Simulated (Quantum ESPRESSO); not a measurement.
# Si/GaP(110) interfaces, stepped through the in-plane cubic lattice constant, part 9 of 10

What law, if any, do the results for Si/GaP(110) interfaces follow against the in-plane cubic lattice constant?

Quantum ESPRESSO 7.5; plane-wave DFT, LDA, GBRV ultrasoft pseudopotentials.

So far. Step 17 (Variable-cell relaxation, 5.434 Å):  The last row is no step: it is a fresh SCF in the final cell with a new plane-wave basis, -0 meV from the row before. Step 19 (Relaxing cell and ions, 5.434 Å):  The last row is no step: it is a fresh SCF in the final cell with a new plane-wave basis, +1 meV from the row before.

## Step 23: Relaxing cell and ions, 5.451 Å

System of this step: Si, held at a = 5.451 Å in the (110) plane. The structure is orthorhombic, space group Imma (No. 74). Conventional cell: a = 3.772 Å, b = 3.854 Å, c = 5.451 Å, α = 90.00°, β = 90.00°, γ = 90.00°. Nearest to Si lie 4 Si at 2.33 to 2.36 Å.

m7.first.relax.in reads:

```
&control
  prefix = 'm7.first.relax'
  outdir = './out'
  pseudo_dir = './pseudo'
  nstep = 70
  forc_conv_thr = 0.0004
  calculation = 'vc-relax'
/
&system
  ibrav = 0
  nat = 4
  ntyp = 1
  ecutwfc = 48
  ecutrho = 240
  occupations = 'smearing'
  smearing = 'fd'
  degauss = 0.002
/
&electrons
  conv_thr = 1e-09
  mixing_beta = 0.4
  electron_maxstep = 120
/
&ions
/
&cell
  cell_dofree = 'z'
  press_conv_thr = 0.4
/
ATOMIC_SPECIES
  Si  28.0850  si_lda_v1.uspp.F.UPF
CELL_PARAMETERS angstrom
  5.45100000000000 0.00000000000000 0.00000000000000
  0.00000000000000 3.85443906424787 0.00000000000000
  0.00000000000000 0.00000000000000 3.77233951217939
ATOMIC_POSITIONS crystal
  Si  0.000000000000 0.000000000000 0.000000000000
  Si  0.250000000000 0.500000000000 0.000000000000
  Si  0.500000000000 0.500000000000 0.500000000000
  Si  0.750000000000 0.000000000000 0.500000000000
K_POINTS automatic
  3 4 4 0 0 0
```

Command:

```console
> OMP_NUM_THREADS=1 mpirun -n 4 pw.x -nk 2 -in m7.first.relax.in > m7.first.relax.out
```

The log of the run:

```text
[banner, memory and clock lines left out]
Program PWSCF v.7.5 starts
[...]
Message from routine setup:
[...]
number of electrons       =        16.00
     number of Kohn-Sham states=           12
     kinetic-energy cutoff     =      48.0000  Ry
     charge density cutoff     =     240.0000  Ry
[...]
number of k points=    18  Fermi-Dirac smearing, width (Ry)=  0.0020
[...]
Dense  grid:    33507 G-vectors     FFT dimensions: (  54,  36,  36)
[...]
Starting wfcs are   16 randomized atomic wfcs
[...]
estimated scf accuracy    <       0.12172880 Ry
[...]
estimated scf accuracy    <       0.03280012 Ry
[...]
estimated scf accuracy    <       0.00063407 Ry
[...]
estimated scf accuracy    <       0.00010241 Ry
[...]
estimated scf accuracy    <       0.00000099 Ry
[...]
estimated scf accuracy    <       0.00000077 Ry
[...]
estimated scf accuracy    <       0.00000006 Ry
[...]
the Fermi energy is     6.4090 ev
!    total energy              =     -38.50978005 Ry
     estimated scf accuracy    <          7.2E-10 Ry
     smearing contrib. (-TS)   =      -0.00000056 Ry
     internal energy E=F+TS    =     -38.50977948 Ry
[...]
one-electron contribution =      10.24151846 Ry
     hartree contribution      =       2.22904751 Ry
     xc contribution           =     -17.27317587 Ry
     ewald contribution        =     -33.70716959 Ry
     convergence has been achieved in   8 iterations
[...]
Total force =     0.015918     Total SCF correction =     0.000009
[...]
estimated scf accuracy    <       0.00002444 Ry
[...]
estimated scf accuracy    <       0.00000541 Ry
[...]
estimated scf accuracy    <       0.00000022 Ry
[...]
estimated scf accuracy    <       0.00000007 Ry
[...]
the Fermi energy is     6.3746 ev
!    total energy              =     -38.51031463 Ry
     estimated scf accuracy    <          8.8E-10 Ry
     smearing contrib. (-TS)   =      -0.00000071 Ry
     internal energy E=F+TS    =     -38.51031392 Ry
[...]
one-electron contribution =      10.16972415 Ry
     hartree contribution      =       2.23573395 Ry
     xc contribution           =     -17.26071506 Ry
     ewald contribution        =     -33.65505695 Ry
     convergence has been achieved in   5 iterations
[...]
Total force =     0.003337     Total SCF correction =     0.000016
[...]
estimated scf accuracy    <       0.00001333 Ry
[...]
estimated scf accuracy    <       0.00000262 Ry
[...]
estimated scf accuracy    <       0.00000010 Ry
[...]
estimated scf accuracy    <       0.00000003 Ry
[...]
estimated scf accuracy    <          1.5E-09 Ry
[...]
estimated scf accuracy    <          3.1E-10 Ry
[...]
the Fermi energy is     6.3385 ev
!    total energy              =     -38.51045344 Ry
     estimated scf accuracy    <          3.0E-11 Ry
     smearing contrib. (-TS)   =      -0.00000062 Ry
     internal energy E=F+TS    =     -38.51045282 Ry
[...]
one-electron contribution =      10.10468318 Ry
     hartree contribution      =       2.24247844 Ry
     xc contribution           =     -17.25001256 Ry
     ewald contribution        =     -33.60760189 Ry
     convergence has been achieved in   7 iterations
[...]
Total force =     0.003331     Total SCF correction =     0.000004
[...]
estimated scf accuracy    <       0.00000081 Ry
[...]
estimated scf accuracy    <       0.00000015 Ry
[...]
estimated scf accuracy    <          5.8E-09 Ry
[...]
estimated scf accuracy    <          4.5E-10 Ry
[...]
estimated scf accuracy    <          6.3E-11 Ry
[...]
the Fermi energy is     6.3233 ev
!    total energy              =     -38.51047351 Ry
     estimated scf accuracy    <          8.0E-12 Ry
     smearing contrib. (-TS)   =      -0.00000047 Ry
     internal energy E=F+TS    =     -38.51047304 Ry
[...]
one-electron contribution =      10.08382532 Ry
     hartree contribution      =       2.24481227 Ry
     xc contribution           =     -17.24672220 Ry
     ewald contribution        =     -33.59238842 Ry
     convergence has been achieved in   6 iterations
[...]
Total force =     0.002898     Total SCF correction =     0.000002
[...]
estimated scf accuracy    <       0.00000077 Ry
[...]
estimated scf accuracy    <       0.00000019 Ry
[...]
estimated scf accuracy    <          9.1E-09 Ry
[...]
estimated scf accuracy    <          3.3E-10 Ry
[...]
estimated scf accuracy    <          1.2E-11 Ry
[...]
the Fermi energy is     6.3060 ev
!    total energy              =     -38.51048680 Ry
     estimated scf accuracy    <          3.9E-13 Ry
     smearing contrib. (-TS)   =      -0.00000031 Ry
     internal energy E=F+TS    =     -38.51048648 Ry
[...]
one-electron contribution =      10.06384138 Ry
     hartree contribution      =       2.24711455 Ry
     xc contribution           =     -17.24362455 Ry
     ewald contribution        =     -33.57781786 Ry
     convergence has been achieved in   6 iterations
[...]
Total force =     0.000752     Total SCF correction =     0.000000
[...]
number of electrons       =        16.00
     number of Kohn-Sham states=           12
     kinetic-energy cutoff     =      48.0000  Ry
     charge density cutoff     =     240.0000  Ry
[...]
number of k points=    18  Fermi-Dirac smearing, width (Ry)=  0.0020
[...]
Dense  grid:    33963 G-vectors     FFT dimensions: (  54,  36,  36)
[...]
Starting wfcs are   16 randomized atomic wfcs
[...]
estimated scf accuracy    <       0.12125618 Ry
[...]
estimated scf accuracy    <       0.03180991 Ry
[...]
estimated scf accuracy    <       0.00056583 Ry
[...]
estimated scf accuracy    <       0.00003022 Ry
[...]
estimated scf accuracy    <       0.00000346 Ry
[...]
estimated scf accuracy    <       0.00000067 Ry
[...]
estimated scf accuracy    <          4.4E-09 Ry
[...]
estimated scf accuracy    <          1.6E-10 Ry
[...]
estimated scf accuracy    <          1.3E-10 Ry
[...]
the Fermi energy is     6.3060 ev
!    total energy              =     -38.51048762 Ry
     estimated scf accuracy    <          2.1E-12 Ry
     smearing contrib. (-TS)   =      -0.00000031 Ry
     internal energy E=F+TS    =     -38.51048731 Ry
[...]
one-electron contribution =      10.06384115 Ry
     hartree contribution      =       2.24711388 Ry
     xc contribution           =     -17.24362448 Ry
     ewald contribution        =     -33.57781786 Ry
     convergence has been achieved in  10 iterations
[...]
Total force =     0.000752     Total SCF correction =     0.000000
[...]
```

It took 23 s on 4 MPI ranks of Arm Neoverse V1, shared host; peak memory 0.32 GiB.

Relaxation path:

```
step  energy less that of the first step (eV)  largest force (eV/Å)  volume (Å³)
   1                                   0.0000                0.2046        79.26
   2                                  -0.0073                0.0429        79.64
   3                                  -0.0092                0.0428        79.99
   4                                  -0.0094                0.0373        80.09
   5                                  -0.0096                0.0097        80.20
   6                                  -0.0096                0.0097        80.20
```

```
     cell as run  before  after  change
           a (Å)   5.451  5.451  +0.0 %
           b (Å)   3.854  3.854  -0.0 %
           c (Å)   3.772  3.817  +1.2 %
volume (Å³/atom)   19.81  20.05  +1.2 %
```

 The last row is no step: it is a fresh SCF in the final cell with a new plane-wave basis, -0 meV from the row before.

Read from the output:

```
free energy  : -523.9619 eV
Fermi energy : 6.306 eV
```

## Step 24: SCF with pw.x, 5.451 Å

m7.first.bulk.in reads:

```
&control
  prefix = 'm7.first.bulk'
  outdir = './out'
  pseudo_dir = './pseudo'
  calculation = 'scf'
  tprnfor = .true.
/
&system
  ibrav = 0
  nat = 4
  ntyp = 1
  ecutwfc = 40
  ecutrho = 200
  occupations = 'smearing'
  smearing = 'fd'
  degauss = 0.002
  nbnd = 12
/
&electrons
  conv_thr = 1e-09
  mixing_beta = 0.4
  electron_maxstep = 120
/
ATOMIC_SPECIES
  Si  28.0850  si_lda_v1.uspp.F.UPF
CELL_PARAMETERS angstrom
  5.45100000000000 0.00000000000000 0.00000000000000
  0.00000000000000 3.85443906400000 0.00000000000000
  0.00000000000000 0.00000000000000 3.81698803200000
ATOMIC_POSITIONS crystal
  Si  0.000684146700 0.000000000000 0.000000000000
  Si  0.249315855100 0.500000000000 0.000000000000
  Si  0.500684145800 0.500000000000 0.500000000000
  Si  0.749315852400 0.000000000000 0.500000000000
K_POINTS automatic
  6 8 8 0 0 0
```

Command:

```console
> OMP_NUM_THREADS=1 mpirun -n 4 pw.x -nk 4 -in m7.first.bulk.in > m7.first.bulk.out
```

The log of the run:

```text
[banner, memory and clock lines left out]
Program PWSCF v.7.5 starts
[...]
Message from routine setup:
[...]
number of electrons       =        16.00
     number of Kohn-Sham states=           12
     kinetic-energy cutoff     =      40.0000  Ry
     charge density cutoff     =     200.0000  Ry
[...]
number of k points=   100  Fermi-Dirac smearing, width (Ry)=  0.0020
[...]
Dense  grid:    25843 G-vectors     FFT dimensions: (  48,  36,  36)
[...]
Starting wfcs are   16 randomized atomic wfcs
[...]
estimated scf accuracy    <       0.11502189 Ry
[...]
estimated scf accuracy    <       0.03091788 Ry
[...]
estimated scf accuracy    <       0.00059262 Ry
[...]
estimated scf accuracy    <       0.00007542 Ry
[...]
estimated scf accuracy    <       0.00000121 Ry
[...]
estimated scf accuracy    <       0.00000063 Ry
[...]
estimated scf accuracy    <          3.3E-09 Ry
[...]
the Fermi energy is     6.2530 ev
!    total energy              =     -38.52031537 Ry
     estimated scf accuracy    <          4.7E-10 Ry
     smearing contrib. (-TS)   =      -0.00000016 Ry
     internal energy E=F+TS    =     -38.52031521 Ry
[...]
one-electron contribution =      10.06316016 Ry
     hartree contribution      =       2.23113769 Ry
     xc contribution           =     -17.23679519 Ry
     ewald contribution        =     -33.57781787 Ry
     convergence has been achieved in   8 iterations
[...]
Total force =     0.000670     Total SCF correction =     0.000000
[...]
```

Wall time 14 s (4 MPI ranks); peak memory 0.33 GiB; 57 s of CPU time.

This step gave:

```
free energy                          : -524.0956 eV
Fermi energy                         : 6.253 eV
valence top, on the run's zero       : 6.053 eV
conduction bottom, on the run's zero : 6.490 eV
gap by band count                    : 0.4375 eV
```

## Step 25: Variable-cell relaxation, 5.451 Å

System of this step: GaP, held at a = 5.451 Å in the (110) plane. Symmetry: Imm2, No. 44, orthorhombic system. The conventional cell has a = 3.817 Å, b = 3.854 Å, c = 5.451 Å, α = 90.00°, β = 90.00°, γ = 90.00°. Nearest to Ga lie 4 P at 2.34 to 2.36 Å. Nearest to P lie 4 Ga at 2.34 to 2.36 Å. Farther neighbours are not listed.

m7.relax.in reads:

```
&control
  prefix = 'm7.relax'
  outdir = './out'
  pseudo_dir = './pseudo'
  nstep = 70
  forc_conv_thr = 0.0004
  calculation = 'vc-relax'
/
&system
  ibrav = 0
  nat = 4
  ntyp = 2
  ecutwfc = 48
  ecutrho = 240
  occupations = 'smearing'
  smearing = 'fd'
  degauss = 0.002
/
&electrons
  conv_thr = 1e-09
  mixing_beta = 0.4
  electron_maxstep = 120
/
&ions
/
&cell
  cell_dofree = 'z'
  press_conv_thr = 0.4
/
ATOMIC_SPECIES
  Ga  69.7230  ga_lda_v1.4.uspp.F.UPF
  P   30.9738  p_lda_v1.5.uspp.F.UPF
CELL_PARAMETERS angstrom
  5.45100000000000 0.00000000000000 0.00000000000000
  0.00000000000000 3.85443906424787 0.00000000000000
  0.00000000000000 0.00000000000000 3.81666556141824
ATOMIC_POSITIONS crystal
  Ga  0.000000000000 0.000000000000 0.000000000000
  P   0.250000000000 0.500000000000 0.000000000000
  Ga  0.500000000000 0.500000000000 0.500000000000
  P   0.750000000000 0.000000000000 0.500000000000
K_POINTS automatic
  3 4 4 0 0 0
```

Command:

```console
> OMP_NUM_THREADS=1 mpirun -n 4 pw.x -nk 2 -in m7.relax.in > m7.relax.out
```

The log of the run:

```text
[banner, memory and clock lines left out]
Program PWSCF v.7.5 starts
[...]
Message from routine setup:
[...]
number of electrons       =        48.00
     number of Kohn-Sham states=           29
     kinetic-energy cutoff     =      48.0000  Ry
     charge density cutoff     =     240.0000  Ry
[...]
number of k points=    18  Fermi-Dirac smearing, width (Ry)=  0.0020
[...]
Dense  grid:    33963 G-vectors     FFT dimensions: (  54,  36,  36)
[...]
Starting wfcs are   32 randomized atomic wfcs
[...]
estimated scf accuracy    <      14.06682934 Ry
[...]
estimated scf accuracy    <       1.84413010 Ry
[...]
estimated scf accuracy    <       0.19664935 Ry
[...]
estimated scf accuracy    <       0.00442219 Ry
[...]
estimated scf accuracy    <       0.00067683 Ry
[...]
estimated scf accuracy    <       0.00025543 Ry
[...]
estimated scf accuracy    <       0.00000045 Ry
[...]
estimated scf accuracy    <       0.00000282 Ry
[...]
estimated scf accuracy    <          7.9E-09 Ry
[...]
estimated scf accuracy    <          4.3E-09 Ry
[...]
estimated scf accuracy    <          4.7E-09 Ry
[...]
the Fermi energy is     8.3588 ev
!    total energy              =    -861.18299339 Ry
     estimated scf accuracy    <          1.3E-10 Ry
     smearing contrib. (-TS)   =      -0.00000000 Ry
     internal energy E=F+TS    =    -861.18299339 Ry
[...]
one-electron contribution =    -791.28359049 Ry
     hartree contribution      =     411.91771590 Ry
     xc contribution           =    -107.39915204 Ry
     ewald contribution        =    -374.41796675 Ry
     convergence has been achieved in  12 iterations
[...]
Total force =     0.005511     Total SCF correction =     0.000003
[...]
estimated scf accuracy    <       0.00000076 Ry
[...]
estimated scf accuracy    <       0.00000015 Ry
[...]
estimated scf accuracy    <       0.00000001 Ry
[...]
estimated scf accuracy    <          1.6E-09 Ry
[...]
the Fermi energy is     8.3780 ev
!    total energy              =    -861.18304100 Ry
     estimated scf accuracy    <          8.0E-11 Ry
     smearing contrib. (-TS)   =      -0.00000000 Ry
     internal energy E=F+TS    =    -861.18304100 Ry
[...]
one-electron contribution =    -791.06212133 Ry
     hartree contribution      =     411.82907895 Ry
     xc contribution           =    -107.40152349 Ry
     ewald contribution        =    -374.54847512 Ry
     convergence has been achieved in   5 iterations
[...]
Total force =     0.003853     Total SCF correction =     0.000083
[...]
estimated scf accuracy    <       0.00000078 Ry
[...]
estimated scf accuracy    <       0.00000015 Ry
[...]
estimated scf accuracy    <       0.00000001 Ry
[...]
estimated scf accuracy    <          1.6E-09 Ry
[...]
estimated scf accuracy    <          9.5E-11 Ry
[...]
the Fermi energy is     8.3990 ev
!    total energy              =    -861.18307657 Ry
     estimated scf accuracy    <          4.9E-12 Ry
     smearing contrib. (-TS)   =      -0.00000000 Ry
     internal energy E=F+TS    =    -861.18307657 Ry
[...]
one-electron contribution =    -790.81882320 Ry
     hartree contribution      =     411.73193487 Ry
     xc contribution           =    -107.40416587 Ry
     ewald contribution        =    -374.69202237 Ry
     convergence has been achieved in   6 iterations
[...]
Total force =     0.002503     Total SCF correction =     0.000006
[...]
estimated scf accuracy    <       0.00000166 Ry
[...]
estimated scf accuracy    <       0.00000030 Ry
[...]
estimated scf accuracy    <       0.00000003 Ry
[...]
estimated scf accuracy    <          3.7E-09 Ry
[...]
estimated scf accuracy    <          2.3E-10 Ry
[...]
estimated scf accuracy    <          1.0E-11 Ry
[...]
the Fermi energy is     8.4302 ev
!    total energy              =    -861.18310461 Ry
     estimated scf accuracy    <          1.6E-12 Ry
     smearing contrib. (-TS)   =      -0.00000000 Ry
     internal energy E=F+TS    =    -861.18310461 Ry
[...]
one-electron contribution =    -790.45298549 Ry
     hartree contribution      =     411.58581411 Ry
     xc contribution           =    -107.40813132 Ry
     ewald contribution        =    -374.90780191 Ry
     convergence has been achieved in   7 iterations
[...]
Total force =     0.000624     Total SCF correction =     0.000004
[...]
estimated scf accuracy    <       0.00000042 Ry
[...]
estimated scf accuracy    <       0.00000007 Ry
[...]
estimated scf accuracy    <          6.4E-09 Ry
[...]
estimated scf accuracy    <          1.1E-09 Ry
[...]
estimated scf accuracy    <          6.4E-11 Ry
[...]
the Fermi energy is     8.4463 ev
!    total energy              =    -861.18310794 Ry
     estimated scf accuracy    <          1.9E-12 Ry
     smearing contrib. (-TS)   =      -0.00000000 Ry
     internal energy E=F+TS    =    -861.18310794 Ry
[...]
one-electron contribution =    -790.26290057 Ry
     hartree contribution      =     411.50991025 Ry
     xc contribution           =    -107.41019564 Ry
     ewald contribution        =    -375.01992198 Ry
     convergence has been achieved in   6 iterations
[...]
Total force =     0.000146     Total SCF correction =     0.000001
[...]
number of electrons       =        48.00
     number of Kohn-Sham states=           29
     kinetic-energy cutoff     =      48.0000  Ry
     charge density cutoff     =     240.0000  Ry
[...]
number of k points=    18  Fermi-Dirac smearing, width (Ry)=  0.0020
[...]
Dense  grid:    33779 G-vectors     FFT dimensions: (  54,  36,  36)
[...]
Starting wfcs are   32 randomized atomic wfcs
[...]
estimated scf accuracy    <      15.47391337 Ry
[...]
estimated scf accuracy    <       2.33649792 Ry
[...]
estimated scf accuracy    <       0.26405032 Ry
[...]
estimated scf accuracy    <       0.00299892 Ry
[...]
estimated scf accuracy    <       0.00064999 Ry
[...]
estimated scf accuracy    <       0.00032261 Ry
[...]
estimated scf accuracy    <       0.00000107 Ry
[...]
estimated scf accuracy    <       0.00000291 Ry
[...]
estimated scf accuracy    <       0.00000004 Ry
[...]
estimated scf accuracy    <          6.3E-10 Ry
[...]
estimated scf accuracy    <          2.1E-09 Ry
[...]
estimated scf accuracy    <          1.9E-10 Ry
[...]
the Fermi energy is     8.4266 ev
!    total energy              =    -861.18305866 Ry
     estimated scf accuracy    <          2.3E-12 Ry
     smearing contrib. (-TS)   =      -0.00000000 Ry
     internal energy E=F+TS    =    -861.18305866 Ry
[...]
one-electron contribution =    -790.26290182 Ry
     hartree contribution      =     411.50997081 Ry
     xc contribution           =    -107.41020567 Ry
     ewald contribution        =    -375.01992198 Ry
     convergence has been achieved in  13 iterations
[...]
Total force =     0.000146     Total SCF correction =     0.000002
[...]
```

It took 61 s on 4 MPI ranks; peak memory 0.35 GiB.

Step by step:

| step | energy less that of the first step (eV) | largest force (eV/Å) | volume (Å³) |
| --- | --- | --- | --- |
| 1 | 0.0000 | 0.0709 | 80.19 |
| 2 | -0.0006 | 0.0495 | 80.11 |
| 3 | -0.0011 | 0.0322 | 80.02 |
| 4 | -0.0015 | 0.0080 | 79.88 |
| 5 | -0.0016 | 0.0019 | 79.81 |
| 6 | -0.0009 | 0.0019 | 79.81 |

| cell as run | before | after | change |
| --- | --- | --- | --- |
| a (Å) | 5.451 | 5.451 | +0.0 % |
| b (Å) | 3.854 | 3.854 | -0.0 % |
| c (Å) | 3.817 | 3.798 | -0.5 % |
| volume (Å³/atom) | 20.05 | 19.95 | -0.5 % |

Final coordinates:

```xyz
4
Lattice="5.4510 0.0000 0.0000 0.0000 3.8544 0.0000 0.0000 0.0000 3.7984" Properties=species:S:1:pos:R:3 pbc="T T T"
Ga    0.0055    0.0000    0.0000
P     1.3572    1.9272    0.0000
Ga    2.7310    1.9272    1.8992
P     4.0827    0.0000    1.8992
```

 The last row is no step: it is a fresh SCF in the final cell with a new plane-wave basis, +1 meV from the row before.

This step gave:

| Item | Value |
| --- | --- |
| free energy | -11716.9924 eV |
| Fermi energy | 8.427 eV |

(Continued in part 10 of 10.)

[Logs are printed without paths, hosts, clocks, repeated set-up lines and the standing remarks that a program may print on its own settings, such as how far it seeks lower states.]

[Hosts, paths, dates, database ids (printed as entryN), source tags and the programs' standing remarks are cut or masked in the printed files.]

[Maps of the electrostatic potential energy from the unnamed code leave out the sawtooth potential of an applied field or a dipole correction, so their vacuum need not be flat; planar profiles and work functions include it.]
